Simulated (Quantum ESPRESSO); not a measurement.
# BeSi (Pm-3m): what a setting does to the phonons, part 2 of 8

Which settings are enough for the phonons of BeSi (Pm-3m)?

Quantum ESPRESSO 7.5; DFT LDA, scalar-relativistic, plane waves, JTH PAW pseudopotentials.

So far. Step 3 (Relaxing the cell and atoms): Little changed from the start: no atom moved by 0.005 Å and no cell edge by 0.1 %. Step 4 (Self-consistent run for the response): The cell stands at 0.0060 GPa, close enough for phonons. The relaxed cell has a = 2.796 Å (conventional setting).

The structure was built from a prototype and need not be the compound's stable phase.

## 6. Response at one wavevector, cutoff 18 Ry

ph.in

```
phonons
&inputph
   prefix = 'x'
   outdir = './tmp'
   fildyn = 's.dyn'
   tr2_ph = 1.0d-18
   alpha_mix(1) = 0.4
   nmix_ph = 8
/
0.500000000000 0.000000000000 0.000000000000
```

Run with:

```
$ OMP_NUM_THREADS=1 mpirun -n 4 ph.x -nk 4 -in ph.in > ph.out
```

The log of the run:

```text
[banners, grids, parts of the stress and lines that vanish by symmetry left out]
[banner, memory and clock lines left out]
Program PHONON v.7.5

     ./tmp/x.save/

     file Be.upf: wavefunction(s)  2P 0P renormalized
     file Si.upf: wavefunction(s)  0S 0P renormalized

     IMPORTANT: XC functional enforced from input :
     Exchange-correlation= PW
                           (   1   4   0   0   0   0   0)
     Any further DFT definition will be discarded
     Please, verify this is what you really want

     G-vector sticks info

     Check: negative core charge=   -0.000091

     negative rho (up, down):  6.969E-03 0.000E+00
     Reading collected, re-writing distributed wavefunctions in ./tmp/

     Number and degeneracy of irreps per q-point
       N         xq(1)         xq(2)         xq(3)   N irreps
       1   0.500000000   0.000000000   0.000000000       4
        1   2   1   2

     Calculation of q =    0.5000000   0.0000000   0.0000000

     G-vector sticks info

     Title:
     phonons

     bravais-lattice index     =            1
     lattice parameter (alat)  =       5.2830  a.u.
     unit-cell volume          =     147.4511 (a.u.)^3
     number of atoms/cell      =            2
     number of atomic types    =            2
     number of electrons       =         8.00
     number of Kohn-Sham states=            8
     kinetic-energy cutoff     =      18.0000  Ry
     charge density cutoff     =      90.0000  Ry
     Exchange-correlation= PW
                           (   1   4   0   0   0   0   0)

     celldm(1)=   5.283025  celldm(2)=   0.000000  celldm(3)=   0.000000
     celldm(4)=   0.000000  celldm(5)=   0.000000  celldm(6)=   0.000000

     crystal axes: (cart. coord. in units of alat)
               a(1) = (   1.000000   0.000000   0.000000 )
               a(2) = (   0.000000   1.000000   0.000000 )
               a(3) = (   0.000000   0.000000   1.000000 )

     reciprocal axes: (cart. coord. in units 2 pi/alat)
               b(1) = (  1.000000  0.000000  0.000000 )
               b(2) = (  0.000000  1.000000  0.000000 )
               b(3) = (  0.000000  0.000000  1.000000 )

     PseudoPot. # 1 for Be read from file:
     ./pseudo/Be.upf
     Pseudo is Projector augmented-wave + core cor, Zval =  4.0
     Shape of augmentation charge: SINC**2
     Using radial grid of  888 points,  4 beta functions with:
                l(1) =   0
                l(2) =   0
                l(3) =   1
                l(4) =   1
     Q(r) pseudized with 0 coefficients

     PseudoPot. # 2 for Si read from file:
     ./pseudo/Si.upf
     Pseudo is Projector augmented-wave + core cor, Zval =  4.0
     Shape of augmentation charge: BESSEL
     Using radial grid of  988 points,  4 beta functions with:
                l(1) =   0
                l(2) =   0
                l(3) =   1
                l(4) =   1
     Q(r) pseudized with 0 coefficients

     atomic species   valence    mass     pseudopotential
     Be                4.00     9.01220     Be( 1.00)
     Si                4.00    28.08500     Si( 1.00)

     48 Sym. Ops., with inversion, found

   Cartesian axes

     site n.     atom                  positions (alat units)
         1        Be     tau(   1) = (   0.0000000   0.0000000   0.0000000  )
         2        Si     tau(   2) = (   0.5000000   0.5000000   0.5000000  )

     number of k points=   392  Marzari-Vanderbilt smearing, width (Ry)=  0.0200

     Number of k-points >= 100: set verbosity='high' to print them.

     Dense  grid:     2103 G-vectors     FFT dimensions: (  15,  15,  15)

     Smooth grid:     1503 G-vectors     FFT dimensions: (  15,  15,  15)

     Check: negative core charge=   -0.000091

     The potential is recalculated from file :
     .x.save/charge-density

     negative rho (up, down):  6.969E-03 0.000E+00
     Starting wfcs are   16 atomic wfcs
     Checking if some PAW data can be deallocated...

     Band Structure Calculation
     Davidson diagonalization with overlap

     ethr =  1.25E-10,  avg # of iterations = 13.2

     End of band structure calculation

     Number of k-points >= 100: set verbosity='high' to print the bands.

     the Fermi energy is    10.5756 ev

     Writing config to output data dir .x.save/ :
     XML data file

Possibly too few bands at point   54   0.50000   0.41667  -0.50000

Possibly too few bands at point   56   0.50000  -0.50000  -0.50000

Possibly too few bands at point   98   0.58333  -0.50000  -0.50000

     phonons

     bravais-lattice index     =            1
     lattice parameter (alat)  =       5.2830  a.u.
     unit-cell volume          =     147.4511 (a.u.)^3
     number of atoms/cell      =            2
     number of atomic types    =            2
     kinetic-energy cut-off    =      18.0000  Ry
     charge density cut-off    =      90.0000  Ry
     convergence threshold     =      1.0E-18
     beta                      =       0.4000
     number of iterations used =            8
     Exchange-correlation= PW
                           (   1   4   0   0   0   0   0)

     celldm(1)=    5.28303  celldm(2)=    0.00000  celldm(3)=    0.00000
     celldm(4)=    0.00000  celldm(5)=    0.00000  celldm(6)=    0.00000

     crystal axes: (cart. coord. in units of alat)
               a(1) = (  1.0000  0.0000  0.0000 )
               a(2) = (  0.0000  1.0000  0.0000 )
               a(3) = (  0.0000  0.0000  1.0000 )

     reciprocal axes: (cart. coord. in units 2 pi/alat)
               b(1) = (  1.0000  0.0000  0.0000 )
               b(2) = (  0.0000  1.0000  0.0000 )
               b(3) = (  0.0000  0.0000  1.0000 )

     Atoms inside the unit cell:

     Cartesian axes

     site n.  atom      mass           positions (alat units)
        1  Be      9.0122   tau(    1) = (    0.00000    0.00000    0.00000  )
        2  Si     28.0850   tau(    2) = (    0.50000    0.50000    0.50000  )

     Computing dynamical matrix for
                    q = (   0.5000000   0.0000000   0.0000000 )

     17 Sym.Ops. (with q -> -q+G )

     G cutoff =   63.6280  (   2103 G-vectors)     FFT grid: ( 15, 15, 15)
     G cutoff =   50.9024  (   1503 G-vectors)  smooth grid: ( 15, 15, 15)

     number of k points=   392  Marzari-Vanderbilt smearing, width (Ry)=  0.0200

     PseudoPot. # 1 for Be read from file:
     ./pseudo/Be.upf
     Pseudo is Projector augmented-wave + core cor, Zval =  4.0
     Shape of augmentation charge: SINC**2
     Using radial grid of  888 points,  4 beta functions with:
                l(1) =   0
                l(2) =   0
                l(3) =   1
                l(4) =   1
     Q(r) pseudized with 0 coefficients

     PseudoPot. # 2 for Si read from file:
     ./pseudo/Si.upf
     Pseudo is Projector augmented-wave + core cor, Zval =  4.0
     Shape of augmentation charge: BESSEL
     Using radial grid of  988 points,  4 beta functions with:
                l(1) =   0
                l(2) =   0
                l(3) =   1
                l(4) =   1
     Q(r) pseudized with 0 coefficients

     Mode symmetry, D_4h(4/mmm) point group:

     Atomic displacements:
     There are    4 irreducible representations

     Representation     1      1 modes -  To be done

     Representation     2      2 modes -  To be done

     Representation     3      1 modes -  To be done

     Representation     4      2 modes -  To be done

     Message from routine init_vloc:
     Interpolation table for Vloc re-allocated

     Alpha used in Ewald sum =   0.9000

     negative rho (up, down):  6.969E-03 0.000E+00

     Representation #   1 mode #   1

     Self-consistent Calculation

      iter #   1   av.it.:   6.1
      thresh= 1.000E-02 alpha_mix =  0.400 |ddv_scf|^2 =  1.592E-03

      iter #   2   av.it.:   6.6
      thresh= 3.989E-03 alpha_mix =  0.400 |ddv_scf|^2 =  1.121E-03

      iter #   3   av.it.:   5.8
      thresh= 3.349E-03 alpha_mix =  0.400 |ddv_scf|^2 =  4.874E-07

      iter #   4   av.it.:   8.6
      thresh= 6.981E-05 alpha_mix =  0.400 |ddv_scf|^2 =  3.820E-08

      iter #   5   av.it.:   8.4
      thresh= 1.954E-05 alpha_mix =  0.400 |ddv_scf|^2 =  7.346E-10

      iter #   6   av.it.:   8.2
      thresh= 2.710E-06 alpha_mix =  0.400 |ddv_scf|^2 =  2.129E-11

      iter #   7   av.it.:   8.9
      thresh= 4.614E-07 alpha_mix =  0.400 |ddv_scf|^2 =  8.034E-13

      iter #   8   av.it.:   9.3
      thresh= 8.963E-08 alpha_mix =  0.400 |ddv_scf|^2 =  1.256E-14

      iter #   9   av.it.:   9.0
      thresh= 1.121E-08 alpha_mix =  0.400 |ddv_scf|^2 =  9.307E-18

      iter #  10   av.it.:   9.4
      thresh= 3.051E-10 alpha_mix =  0.400 |ddv_scf|^2 =  1.405E-18

      iter #  11   av.it.:   8.5
      thresh= 1.185E-10 alpha_mix =  0.400 |ddv_scf|^2 =  1.441E-21

     End of self-consistent calculation

     Convergence has been achieved

     Representation #   2 modes #   2   3

     Self-consistent Calculation

      iter #   1   av.it.:   5.2
      thresh= 1.000E-02 alpha_mix =  0.400 |ddv_scf|^2 =  4.795E-07

      iter #   2   av.it.:   8.6
      thresh= 6.925E-05 alpha_mix =  0.400 |ddv_scf|^2 =  1.626E-07

      iter #   3   av.it.:   8.9
      thresh= 4.032E-05 alpha_mix =  0.400 |ddv_scf|^2 =  3.469E-10

[...]
End of self-consistent calculation

     Convergence has been achieved

     Representation #   3 mode #   4

     Self-consistent Calculation

[...]
End of self-consistent calculation

     Convergence has been achieved

     Representation #   4 modes #   5   6

     Self-consistent Calculation

[...]
iter #   2   av.it.:   8.4
      thresh= 2.674E-04 alpha_mix =  0.400 |ddv_scf|^2 =  1.416E-06

      iter #   3   av.it.:   9.1
      thresh= 1.190E-04 alpha_mix =  0.400 |ddv_scf|^2 =  2.884E-08

      iter #   4   av.it.:   9.6
      thresh= 1.698E-05 alpha_mix =  0.400 |ddv_scf|^2 =  3.555E-10

      iter #   5   av.it.:   8.2
      thresh= 1.885E-06 alpha_mix =  0.400 |ddv_scf|^2 =  6.311E-11

      iter #   6   av.it.:   8.9
      thresh= 7.944E-07 alpha_mix =  0.400 |ddv_scf|^2 =  1.282E-14

      iter #   7   av.it.:   9.2
      thresh= 1.132E-08 alpha_mix =  0.400 |ddv_scf|^2 =  2.304E-15

      iter #   8   av.it.:   8.9
      thresh= 4.800E-09 alpha_mix =  0.400 |ddv_scf|^2 =  4.513E-19

     End of self-consistent calculation

     Convergence has been achieved

     Number of q in the star =    3
     List of q in the star:
          1   0.500000000   0.000000000   0.000000000
          2   0.000000000   0.000000000   0.500000000
          3   0.000000000   0.500000000   0.000000000

     Diagonalizing the dynamical matrix

     q = (    0.500000000   0.000000000   0.000000000 )

 **************************************************************************
     freq (    1) =       5.648412 [THz] =     188.410743 [cm-1]
     freq (    2) =       5.648412 [THz] =     188.410743 [cm-1]
     freq (    3) =       8.093717 [THz] =     269.977355 [cm-1]
     freq (    4) =       8.643441 [THz] =     288.314157 [cm-1]
     freq (    5) =       9.421534 [THz] =     314.268559 [cm-1]
     freq (    6) =       9.421534 [THz] =     314.268559 [cm-1]
 **************************************************************************

     Mode symmetry, D_4h(4/mmm) point group:

     freq (   1-   2) =        188.4  [cm-1]   --> E_g  X_5  M_5
     freq (   3-   3) =        270.0  [cm-1]   --> A_1g X_1  M_1
     freq (   4-   4) =        288.3  [cm-1]   --> A_2u X_4' M_4'
     freq (   5-   6) =        314.3  [cm-1]   --> E_u  X_5' M_5'
```

It took 11 s on 4 MPI ranks of Arm Neoverse V1, shared host.

## 7. Ground state, cutoff 25 Ry

scf.in

```
&control
   calculation = 'scf'
   prefix = 'x'
   outdir = './tmp'
   pseudo_dir = './pseudo'
   tprnfor = .true.
   tstress = .true.
/
&system
   ibrav = 1
   celldm(1) = 5.28302518
   nat = 2
   ntyp = 2
   ecutwfc = 25.0
   ecutrho = 125.0
   occupations = 'smearing'
   smearing = 'mv'
   degauss = 0.02
/
&electrons
   conv_thr = 1.0d-12
   mixing_beta = 0.7
   electron_maxstep = 100
/
ATOMIC_SPECIES
 Be      9.0122  Be.upf
 Si     28.0850  Si.upf
ATOMIC_POSITIONS crystal
 Be     0.000000000   0.000000000   0.000000000
 Si     0.500000000   0.500000000   0.500000000
K_POINTS automatic
 12 12 12 0 0 0
```

Run with:

```
$ OMP_NUM_THREADS=1 mpirun -n 4 pw.x -nk 4 -in scf.in > scf.out
```

The log of the run:

```text
[banners, grids, parts of the stress and lines that vanish by symmetry left out]
[banner, memory and clock lines left out]
Program PWSCF v.7.5

[...]
kinetic-energy cutoff     =      25.0000  Ry
     charge density cutoff     =     125.0000  Ry
     scf convergence threshold =      1.0E-12
[...]
Exchange-correlation= SLA PW NOGX NOGC
                           (   1   4   0   0   0   0   0)
[...]
48 Sym. Ops., with inversion, found
[...]
number of k points=    84  Marzari-Vanderbilt smearing, width (Ry)=  0.0200
[...]
End of self-consistent calculation
[...]
the Fermi energy is    10.5808 ev
!    total energy              =     -73.75468231 Ry
[...]
convergence has been achieved in   8 iterations
[...]
atom    1 type  1   force =     0.00000000    0.00000000    0.00000000
     atom    2 type  2   force =     0.00000000    0.00000000    0.00000000
     Total force =     0.000000     Total SCF correction =     0.000000
[...]
total   stress  (Ry/bohr**3)                   (kbar)     P=     -145.11
[...]
XML data file, charge density, pseudopotentials, collected wavefunctions
```

Elapsed: 1.9 s, on 4 MPI ranks; 7.1 s of CPU time.

## 8. Response at one wavevector, cutoff 25 Ry

It starts from a fresh copy of the ground state of step 7.

ph.in is that of step 6.

Run with:

```
$ OMP_NUM_THREADS=1 mpirun -n 4 ph.x -nk 4 -in ph.in > ph.out
```

The log of the run:

```text
[banners, grids, parts of the stress and lines that vanish by symmetry left out]
[banner, memory and clock lines left out]
Program PHONON v.7.5

[...]
Exchange-correlation= PW
                           (   1   4   0   0   0   0   0)
[...]
kinetic-energy cutoff     =      25.0000  Ry
     charge density cutoff     =     125.0000  Ry
     Exchange-correlation= PW
                           (   1   4   0   0   0   0   0)
[...]
48 Sym. Ops., with inversion, found
[...]
number of k points=   392  Marzari-Vanderbilt smearing, width (Ry)=  0.0200
[...]
End of band structure calculation
[...]
the Fermi energy is    10.5808 ev
[...]
kinetic-energy cut-off    =      25.0000  Ry
     charge density cut-off    =     125.0000  Ry
     convergence threshold     =      1.0E-18
[...]
Exchange-correlation= PW
                           (   1   4   0   0   0   0   0)
[...]
Convergence has been achieved
     Representation #   2 modes #   2   3
[...]
End of self-consistent calculation
     Convergence has been achieved
     Representation #   3 mode #   4
[...]
End of self-consistent calculation
     Convergence has been achieved
     Representation #   4 modes #   5   6
[...]
End of self-consistent calculation
     Convergence has been achieved
[...]
q = (    0.500000000   0.000000000   0.000000000 )
[...]
freq (    1) =       5.500497 [THz] =     183.476834 [cm-1]
     freq (    2) =       5.500497 [THz] =     183.476834 [cm-1]
     freq (    3) =       7.910280 [THz] =     263.858547 [cm-1]
     freq (    4) =       9.177464 [THz] =     306.127261 [cm-1]
     freq (    5) =       9.585508 [THz] =     319.738129 [cm-1]
     freq (    6) =       9.585508 [THz] =     319.738129 [cm-1]
[...]
Mode symmetry, D_4h(4/mmm) point group:
     freq (   1-   2) =        183.5  [cm-1]   --> E_g  X_5  M_5
     freq (   3-   3) =        263.9  [cm-1]   --> A_1g X_1  M_1
     freq (   4-   4) =        306.1  [cm-1]   --> A_2u X_4' M_4'
     freq (   5-   6) =        319.7  [cm-1]   --> E_u  X_5' M_5'
```

The job ended after 27 s (4 MPI ranks).

## 9. Self-consistent run for the response, cutoff 32 Ry

scf.in: that of step 7 with these lines changed.

```diff
@@ -13,4 +13,4 @@
    ntyp = 2
-   ecutwfc = 25.0
-   ecutrho = 125.0
+   ecutwfc = 32.0
+   ecutrho = 160.0
    occupations = 'smearing'
```

Run with:

```
$ OMP_NUM_THREADS=1 mpirun -n 4 pw.x -nk 4 -in scf.in > scf.out
```

The log of the run:

```text
[banners, grids, parts of the stress and lines that vanish by symmetry left out]
[banner, memory and clock lines left out]
Program PWSCF v.7.5

[...]
kinetic-energy cutoff     =      32.0000  Ry
     charge density cutoff     =     160.0000  Ry
     scf convergence threshold =      1.0E-12
[...]
Exchange-correlation= SLA PW NOGX NOGC
                           (   1   4   0   0   0   0   0)
[...]
48 Sym. Ops., with inversion, found
[...]
number of k points=    84  Marzari-Vanderbilt smearing, width (Ry)=  0.0200
[...]
End of self-consistent calculation
[...]
the Fermi energy is    10.5848 ev
!    total energy              =     -73.77905122 Ry
[...]
convergence has been achieved in   7 iterations
[...]
atom    1 type  1   force =     0.00000000    0.00000000    0.00000000
     atom    2 type  2   force =     0.00000000    0.00000000    0.00000000
     Total force =     0.000000     Total SCF correction =     0.000000
[...]
total   stress  (Ry/bohr**3)                   (kbar)     P=      -14.29
[...]
XML data file, charge density, pseudopotentials, collected wavefunctions
```

Run time: 1.6 s. Hardware: 4 MPI ranks; 6.2 s of CPU time.

## 10. Response at one wavevector, cutoff 32 Ry

It starts from a fresh copy of the ground state of step 9.

ph.in is that of step 8.

Run with:

```
$ OMP_NUM_THREADS=1 mpirun -n 4 ph.x -nk 4 -in ph.in > ph.out
```

The log of the run:

```text
[banners, grids, parts of the stress and lines that vanish by symmetry left out]
[banner, memory and clock lines left out]
Program PHONON v.7.5

[...]
Exchange-correlation= PW
                           (   1   4   0   0   0   0   0)
[...]
kinetic-energy cutoff     =      32.0000  Ry
     charge density cutoff     =     160.0000  Ry
     Exchange-correlation= PW
                           (   1   4   0   0   0   0   0)
[...]
48 Sym. Ops., with inversion, found
[...]
number of k points=   392  Marzari-Vanderbilt smearing, width (Ry)=  0.0200
[...]
End of band structure calculation
[...]
the Fermi energy is    10.5848 ev
[...]
kinetic-energy cut-off    =      32.0000  Ry
     charge density cut-off    =     160.0000  Ry
     convergence threshold     =      1.0E-18
[...]
Exchange-correlation= PW
                           (   1   4   0   0   0   0   0)
[...]
Convergence has been achieved
     Representation #   2 modes #   2   3
[...]
End of self-consistent calculation
     Convergence has been achieved
     Representation #   3 mode #   4
[...]
End of self-consistent calculation
     Convergence has been achieved
     Representation #   4 modes #   5   6
[...]
End of self-consistent calculation
     Convergence has been achieved
[...]
q = (    0.500000000   0.000000000   0.000000000 )
[...]
freq (    1) =       5.485777 [THz] =     182.985839 [cm-1]
     freq (    2) =       5.485777 [THz] =     182.985839 [cm-1]
     freq (    3) =       7.888758 [THz] =     263.140650 [cm-1]
     freq (    4) =       9.096369 [THz] =     303.422225 [cm-1]
     freq (    5) =       9.556456 [THz] =     318.769068 [cm-1]
     freq (    6) =       9.556456 [THz] =     318.769068 [cm-1]
[...]
Mode symmetry, D_4h(4/mmm) point group:
     freq (   1-   2) =        183.0  [cm-1]   --> E_g  X_5  M_5
     freq (   3-   3) =        263.1  [cm-1]   --> A_1g X_1  M_1
     freq (   4-   4) =        303.4  [cm-1]   --> A_2u X_4' M_4'
     freq (   5-   6) =        318.8  [cm-1]   --> E_u  X_5' M_5'
```

It took 21 s on 4 MPI ranks.

## 11. Ground state, cutoff 40 Ry

scf.in: that of step 9 with these lines changed.

```diff
@@ -13,4 +13,4 @@
    ntyp = 2
-   ecutwfc = 32.0
-   ecutrho = 160.0
+   ecutwfc = 40.0
+   ecutrho = 200.0
    occupations = 'smearing'
```

Run with:

```
$ OMP_NUM_THREADS=1 mpirun -n 4 pw.x -nk 4 -in scf.in > scf.out
```

The log of the run:

```text
[banners, grids, parts of the stress and lines that vanish by symmetry left out]
[banner, memory and clock lines left out]
Program PWSCF v.7.5

[...]
kinetic-energy cutoff     =      40.0000  Ry
     charge density cutoff     =     200.0000  Ry
     scf convergence threshold =      1.0E-12
[...]
Exchange-correlation= SLA PW NOGX NOGC
                           (   1   4   0   0   0   0   0)
[...]
48 Sym. Ops., with inversion, found
[...]
number of k points=    84  Marzari-Vanderbilt smearing, width (Ry)=  0.0200
[...]
End of self-consistent calculation
[...]
the Fermi energy is    10.5855 ev
!    total energy              =     -73.78063952 Ry
[...]
convergence has been achieved in   8 iterations
[...]
atom    1 type  1   force =     0.00000000    0.00000000    0.00000000
     atom    2 type  2   force =     0.00000000    0.00000000    0.00000000
     Total force =     0.000000     Total SCF correction =     0.000000
[...]
total   stress  (Ry/bohr**3)                   (kbar)     P=        2.45
[...]
XML data file, charge density, pseudopotentials, collected wavefunctions
```

Run time: 2.8 s. Hardware: 4 MPI ranks.

(Part 2 of 8 ends here.)

[Host names and launcher messages were left out of these logs when they were recorded.]

[Logs are printed without paths, hosts, clocks, repeated set-up lines and the standing remarks that a program may print on its own settings, such as how far it seeks lower states.]

[Hosts, paths, dates, database ids (printed as entryN), source tags and the programs' standing remarks are cut or masked in the printed files.]
